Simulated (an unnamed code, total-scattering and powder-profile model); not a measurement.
## Cell from a noisy scan: BeAl2Ge2

Simulated profile: kinematic lines, pseudo-Voigt shape with a Gaussian part from the instrument and a Lorentzian part 0.9λ/(D cos θ) + 4ε tan θ from the sample; no absorption or asymmetry.

Set-up: Cu Kα1+Kα2 X-rays, λ = 1.5406 Å (Kα1); 5° to 70° in steps of 0.02°; instrument width H² = U tan²θ + V tan θ + W with U = 0.0226, V = -0.00597, W = 0.00816 deg²; strongest peak 100000 counts, Poisson noise, background 5 % of it at low angle. The phase is pure BeAl2Ge2. A made-up structure: cell and coordinates come from a PBE relaxation of a made-up starting structure. Peaks picked from the smoothed scan:

| 2θ (°) | height | FWHM (°) |
| --- | --- | --- |
| 13.883 | 5.5 | 0.099 |
| 25.820 | 75.3 | 0.122 |
| 27.965 | 24.0 | 0.129 |
| 29.424 | 86.7 | 0.131 |
| 38.414 | 100.0 | 0.155 |
| 42.484 | 4.5 | 0.168 |
| 45.513 | 58.6 | 0.127 |
| 45.622 | 30.1 | 0.024 |
| 47.815 | 1.0 | 0.190 |
| 50.377 | 22.7 | 0.114 |
| 50.507 | 11.2 | 0.042 |
| 53.057 | 7.2 | 0.115 |
| 53.197 | 3.6 | 0.050 |
| 54.262 | 16.6 | 0.114 |
| 54.405 | 8.3 | 0.050 |
| 55.121 | 10.9 | 0.113 |
| 55.266 | 5.4 | 0.054 |
| 61.031 | 19.4 | 0.119 |
| 61.198 | 9.9 | 0.064 |
| 64.008 | 6.0 | 0.098 |
| 64.306 | 12.9 | 0.132 |
| 64.488 | 6.2 | 0.075 |

Picked widths are read at half the prominence, so those of peaks with close neighbours or at the end of the range are artefacts. Some picked peaks are Kα2 partners.

Q: What cell do the peaks give, and how far can it be trusted?

On hexagonal axes (1/d² = 4(h² + hk + k²)/(3a²) + l²/c²) the peaks free of neighbours at other d are 13.883° = 001, 25.820° = 100, 27.965° = 002, 29.424° = 101, 38.414° = 012, 42.484° = 003, 45.513° = 110, 50.377° = 103, 53.057° = 200, 54.262° = 112, 55.121° = 201, 61.031° = 202. Least squares on the picked positions gives a = 3.9828 Å, c = 6.3778 Å, r.m.s. 0.0054° in 2θ. The other picked peaks are weak, overlap or lie at the end of the range, and are left out of the fit. Where Kα1 and Kα2 aren't resolved the maximum lies above the Kα1 position, which biases the cell low.

The simulation used a = 3.9829 Å, c = 6.3784 Å in P-3m1, with an ideal sample; 15 lines above 0.2 % of the strongest lie in the range and 22 maxima were picked. The fitted edges miss the true ones by up to 0.0006 Å.

In the true structure no condition holds for general hkl: the lattice is primitive. The space group sets no further condition on zones or rows. Absences alone leave P3, P-3, P312, P321, P3m1, P31m, P-31m, P-3m1, P6, P-6, P6/m, P622, P6mm, P-6m2, P-62m and P6/mmm; intensities must choose among them.

Measured cost: 7 s on 4 threads of Arm Neoverse V2, shared host (unnamed code, cell relaxation, PBE, BeAl2Ge2, 5 atoms, k-mesh 8×8×4, cutoff 420 eV).

[A formula made up here can match a known compound.]
